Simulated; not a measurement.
# From PBE to G0W0: P (aligned bilayer), part 2 of 2

How far does one-shot GW move the PBE gap of P (aligned bilayer)?

PBE, then G0W0 on it, plane waves, PAW. Known limits of the many-body steps: finite bands, screening cutoff and k mesh; no spin-orbit coupling in G0W0.

So far. Step 3 (Bands along the symmetry lines): Over mesh and path the gap is 1.107 eV, from k = (0.100, 0.100, 0.000) to k = (0.350, 0.000, 0.000). The least direct gap found is 1.664 eV, at k = (0.300, 0.000, 0.000). On the 6×6×1 mesh alone the same run gives 1.154 eV, so that mesh misses an edge of PBE: 1.154 − 1.107 = +0.047 eV.

### Step 4. The quasiparticle correction

G0W0 replaces the xc potential by a self-energy built once from the orbitals of the start. Levels are corrected in the window of bands that the input names, at points of the mesh.

This step: G0W0 on PBE, plane waves, PAW; PAW set soft_1.

input.yaml

```yaml
crystal:
  lattice:
    - [3.27, 0.0, 0.0]
    - [-1.635, 2.8319030704, 0.0]
    - [0.0, 0.0, 34.8]
  atoms:
    - { symbol: P, position: [0.3333333333, 0.6666666667, 0.4525862069] }
    - { symbol: P, position: [0.6666666667, 0.3333333333, 0.416954023] }
    - { symbol: P, position: [0.6666666667, 0.3333333333, 0.583045977] }
    - { symbol: P, position: [0.0, 0.0, 0.5474137931] }
  periodic: [true, true, false]
kpoints:
  mp_grid: { grid: [6, 6, 1] }
hamiltonian:
  xc: pbe
  pseudopotentials: { kind: paw, paw: { folder: soft_1 } }
scf:
  occupations: { method: fixed }
  convergence: { dr2_threshold: 1.0e-10 }
gw:
  n_empty_bands: 298
  ecut_chi: 72.0
  qp_bands: [v2, c2]
  qp_kpoints: band_edges
  screening: { model: contour_deformation }
```

Launch:

```console
$ dft run input.yaml --threads 32 --pin off --max-ram 82944MiB --backend cuda --events-out ev --progress --plain --runs-dir out --devices 1 --max-vram 78GiB
```

Numbers of over 12 decimals in the logs are rounded to 6 here.

What it wrote:

```text
GPUs: using 1 of 1 available (devices: 1).
[...]
GPU FFT provider: cuFFT
GPU libraries: cuBLAS 13.8.1, cuFFT 12.4.0, cuSOLVER 12.3.2
[...]
Crystal: 4 atoms, lattice volume = 322.259 Å³
Basis set: ecut = 420 eV, 6417 PW (Γ)
Bands: 14, of which v1, the nominal top of the filled ones, is band 10 counted from 1 (9 counted from 0)
Symmetry: 12 space group operations
[...]
k-points: 7 of 36
[...]
GPU buffer pool allocated for 138240 grid points (all kernels)
[...]
SCF iter   1: F=—  HF=-3022.729959 eV  |F-HF|=—  |Δ(HF+E_count)|=         —  Δρ=1.90e-2  dr2=8.66e-1  ethr=3.10e-3  ⟨swp⟩=8.0  Hψ=773  notcnv=0  defer=12
[...]
SCF iter  11: F=-3022.530944 eV  HF=-3022.530944 eV  |F-HF|=5.41e-11  |Δ(HF+E_count)|=  5.27e-10  Δρ=1.30e-7  dr2=7.88e-11  ethr=1.00e-12  ⟨swp⟩=11.6  Hψ=899  notcnv=0
SCF 1 converged in 11 iterations: F = -3022.530944 eV  dr2 = 7.88e-11
[...]
NSCF: frozen V_eff on 7 k-points
the band table was solved once the SCF had ended and its energy, with any forces and stress, was formed, with the checks that follow a solve (954 applications of the Hamiltonian). They found nothing against the state; the energy, forces and stress were not computed again (output.eigenvalues in the input reference)
[...]
G₀W₀ screening: q 1/7
[... further progress lines ...]
SCF converged after 11 iterations
Free energy (F): -3022.530944 eV
[...]
Internal energy: -3022.530944 eV  (E = F + TS)
E sigma→0 (E₀):  -3022.530944 eV
Fermi energy:    -5.590435 eV
[...]
--- Band table (eV; the first three rows and the last of 7) ---
  k-point 0: bands = [... 6 lower, -6.2975, -6.2933, -6.2933, -5.7064, -2.3729, -2.3149, -2.3149, -2.2820]
  k-point 1: bands = [... 6 lower, -7.1072, -7.0688, -6.9780, -5.5904, -3.2637, -3.2080, -1.3755, -1.2254]
  k-point 2: bands = [... 6 lower, -8.1146, -8.0669, -6.7973, -6.1809, -4.4360, -3.9762, -2.4349, -1.6048]
  k-point 6: bands = [... 6 lower, -8.0293, -7.9990, -7.9990, -7.8235, -4.0247, -4.0247, -1.3674, -0.6584]
--- G₀W₀: contour deformation, 6 samples at zero and on the imaginary axis and 2 off it, 36 q-points, 298 empty bands' worth ---
  eigenvalues of the whole cell's RPA ε∞ on this k-mesh (on a slab, of 1 + 4πα/V) = 1.2112, 4.2579, 4.2579; static W/v taken at q = 0 is 0.419193
  gw.qp_kpoints: band_edges: 6 of 7 stored k-points solved, in 1 pass; an edge of the gap read off the rows below is read off those points alone
    valence top: of the k-points left out ik 5 came nearest to being solved in a further pass, in band 10 (counted from 1, as in the quasiparticle table): it holds the edge there only if its correction is more favourable than any solved in that band by at least 1.140 eV; those differ by 0.095 eV
    conduction bottom: of the k-points left out ik 5 came nearest to being solved in a further pass, in band 11 (counted from 1, as in the quasiparticle table): it holds the edge there only if its correction is more favourable than any solved in that band by at least 0.872 eV; those differ by 0.303 eV
    ik  band        ε_KS         Σx   Σc(E_QP)       V_xc       Z   E_QP_lin       E_QP  E_QP is
     0     9     -6.2933   -16.7248     1.3777   -15.1030  0.7444    -6.5385    -6.5374  root
     0    10     -5.7064   -14.4842     1.4899   -12.5165  0.7327    -6.1897    -6.1842  root
     0    11     -2.3729    -9.8253    -4.3656   -15.0049  0.7438    -1.5463    -1.5588  root
     0    12     -2.3149    -8.7786    -4.2809   -13.8076  0.7232    -1.5556    -1.5668  root
     1     9     -6.9780   -14.3056     2.0230   -11.7355  0.7077    -7.5379    -7.5249  root
     1    10     -5.5904   -14.8946     1.4286   -13.0216  0.7334    -6.0391    -6.0348  root
     1    11     -3.2637    -8.5606    -3.9210   -13.1538  0.7421    -2.5805    -2.5916  root
     1    12     -3.2080    -8.8433    -3.9481   -13.4759  0.7415    -2.5094    -2.5235  root
     2     9     -6.7973   -15.3848     1.8737   -13.0475  0.7153    -7.2683    -7.2608  root
     2    10     -6.1809   -15.5572     1.4843   -13.6899  0.7263    -6.5678    -6.5639  root
     2    11     -4.4360    -8.1857    -3.5029   -12.2433  0.7551    -3.8754    -3.8812  root
     2    12     -3.9762    -8.2953    -3.5671   -12.4286  0.7504    -3.4022    -3.4100  root
     3     9     -7.9001   -15.2974     2.2165   -12.6199  0.6996    -8.3689    -8.3611  root
     3    10     -7.2201   -15.3436     1.7717   -13.1685  0.7101    -7.6256    -7.6234  root
     3    11     -4.2847    -8.0217    -3.6871   -12.3008  0.7558    -3.6853    -3.6927  root
     3    12     -4.0757    -7.8159    -3.7836   -12.2047  0.7546    -3.4622    -3.4706  root
     4     9     -6.6262   -14.9330     1.8434   -12.5920  0.7123    -7.1284    -7.1237  root
     4    10     -5.7365   -15.6225     1.4674   -13.7526  0.7307    -6.1424    -6.1390  root
     4    11     -2.8783    -8.3429    -3.7621   -12.6783  0.7409    -2.2975    -2.3050  root
     4    12     -2.3572    -8.1551    -3.9441   -12.6941  0.7315    -1.7532    -1.7623  root
     6     9     -7.9990   -16.1077     2.3648   -13.3166  0.7041    -8.4315    -8.4253  root
     6    10     -7.8235   -16.2815     2.3234   -13.5291  0.6914    -8.2541    -8.2525  root
     6    11     -4.0247    -7.3242    -3.4899   -11.3253  0.7489    -3.5081    -3.5135  root
     6    12     -4.0247    -7.3242    -3.4899   -11.3253  0.7489    -3.5081    -3.5135  root
```

Run time: 5.3 s. Hardware: 1 × NVIDIA GB200 (shared by 2 runs) with 32 threads of Arm Neoverse V2, shared host; peak memory 1.5 GiB; 19 s of CPU time.

This step gave:

```yaml
bands_summed: 308
plane_waves_in_the_screening_matrix: 433
q_points_in_the_mesh: 36
g0w0_gap_over_the_corrected_points: 2.154 eV
k_of_the_valence_top: 0, 0.1667, 0
k_of_the_conduction_bottom: 0, 0.3333, 0
starting_gap_on_the_mesh: 1.154 eV
z_at_the_valence_top: 0.7334
z_at_the_conduction_bottom: 0.7551
least_direct_g0w0_gap_over_the_corrected_points: 2.683 eV
```

Over 6 of 7 irreducible mesh points the G0W0 gap is 2.154 eV, from k = (0.000, 0.167, 0.000) to k = (0.000, 0.333, 0.000). The PBE gap of this run on the mesh is 1.154 eV. The two states that bound the G0W0 gap lie that far apart at the start, so the correction of the gap is 2.154 − 1.154 = +1.000 eV.

Labels follow the order of the start: v1 is the top filled band, c1 the lowest empty one; levels that stay degenerate share a row, the window can cut a multiplet, doubted levels are not marked in this list, bands outside the window were not corrected, and the list may be a part of the corrected levels. Levels before and after the correction, in eV, zero at the valence-band top of each column:

```tsv
	conduction bottom	valence top
Kohn-Sham	1.15	0.00
G0W0	2.15	0.00
```

```tsv
	level	occupation	energy (eV)
Kohn-Sham	(0 0.167 0) v2	2	-1.388
Kohn-Sham	(0 0.167 0) v1	2	0.000
Kohn-Sham	(0 0.167 0) c1	0	2.327
Kohn-Sham	(0 0.167 0) c2	0	2.382
Kohn-Sham	(0 0.333 0) v2	2	-1.207
Kohn-Sham	(0 0.333 0) v1	2	-0.591
Kohn-Sham	(0 0.333 0) c1	0	1.154
Kohn-Sham	(0 0.333 0) c2	0	1.614
G0W0	(0 0.167 0) v2	2	-1.490
G0W0	(0 0.167 0) v1	2	0.000
G0W0	(0 0.167 0) c1	0	3.443
G0W0	(0 0.167 0) c2	0	3.511
G0W0	(0 0.333 0) v2	2	-1.226
G0W0	(0 0.333 0) v1	2	-0.529
G0W0	(0 0.333 0) c1	0	2.154
G0W0	(0 0.333 0) c2	0	2.625
```

The parts of the quasiparticle energy for the two states that bound the G0W0 gap, in eV on the run's own scale (QP = start + Σx + Σc − Vxc, with Σc at the quasiparticle energy):

```tsv
edge	k	band	start	Σx	Σc	Vxc	Z	QP
valence top	(0.000, 0.167, 0.000)	10	−5.590	−14.895	1.429	−13.022	0.733	−6.035
conduction bottom	(0.000, 0.333, 0.000)	11	−4.436	−8.186	−3.503	−12.243	0.755	−3.881
```

### Step 5. Side by side

Each gap is the least one over the points named; times are wall times on shared hosts, not benchmarks. A G0W0 time includes the run's own self-consistent start.

```tsv
level	mesh	files, cutoff	bands summed, screening	points	gap (eV)	valence top	conduction bottom	least direct gap (eV)	time
PBE	6×6×1	soft_1 PAW, 420 eV	-	mesh and path	1.107	(0.100, 0.100, 0.000)	(0.350, 0.000, 0.000)	1.664	2.1 s
G0W0@PBE	6×6×1	soft_1 PAW, 420 eV	308, 72 eV	6 of 7 irreducible mesh points	2.154	(0.000, 0.167, 0.000)	(0.000, 0.333, 0.000)	2.683	5.3 s
```

### Step 6. What came out

```yaml
pbe_gap_over_mesh_and_path: 1.107 eV, from k = (0.100, 0.100, 0.000) to k = (0.350, 0.000, 0.000)
g0w0_pbe_gap_over_6_of_7_irreducible_mesh_points: 2.154 eV, from k = (0.000, 0.167, 0.000) to k = (0.000, 0.333, 0.000)
gw_settings: 6×6×1 mesh, 298 empty bands, screening to 72 eV, PAW set soft_1 files
known_limits: finite bands, screening cutoff and k mesh; no spin-orbit coupling in G0W0
```

In words: Over 6 of 7 irreducible mesh points the G0W0 gap is 2.154 eV, from k = (0.000, 0.167, 0.000) to k = (0.000, 0.333, 0.000). The PBE gap of this run on the mesh is 1.154 eV. The two states that bound the G0W0 gap lie that far apart at the start, so the correction of the gap is 2.154 − 1.154 = +1.000 eV. The valence state moves by −6.035 − (−5.590) = −0.445 eV and the conduction state by −3.881 − (−4.436) = +0.555 eV, on the run's own scale; how far single levels stand from their limit in bands is not shown. Over mesh and path, PBE puts the valence top at k = (0.100, 0.100, 0.000) and conduction bottom at k = (0.350, 0.000, 0.000), where no G0W0 correction was computed. The G0W0 gap over the whole zone is therefore not known from this run; at its settings it can only be equal to or under the 2.154 eV found, and no correction is carried over from another point. For the start itself the gap is 1.107 eV over mesh and path and 1.154 eV on the mesh of the G0W0 run. No second run with other bands and screening cutoff is shown, so the distance to the basis limit is not known. The G0W0 runs are scalar-relativistic. No pair of G0W0 runs that differ in the mesh alone is shown (6×6×1 is a supercell whose nearest images lie 20 Å apart), so the error from the mesh is not known here. G0W0 is shown with one set of atomic data (soft_1 PAW), so the error from the files is not known here.

[Paths, hosts, dates, memory and timing lines, banners, echoed tables and standing remarks are left out of the program output.]

[Logs are printed without paths, hosts, clocks, repeated set-up lines and the standing remarks that a program may print on its own settings, such as how far it seeks lower states.]

[Runs of the session that timed out or met a known fault of the program may be left out.]

[Cells called generated may have been cut or substituted from an entry of the Crystallography Open Database or the Materials Project.]

[Hosts, paths, dates, database ids (printed as entryN), source tags and the programs' standing remarks are cut or masked in the printed files.]
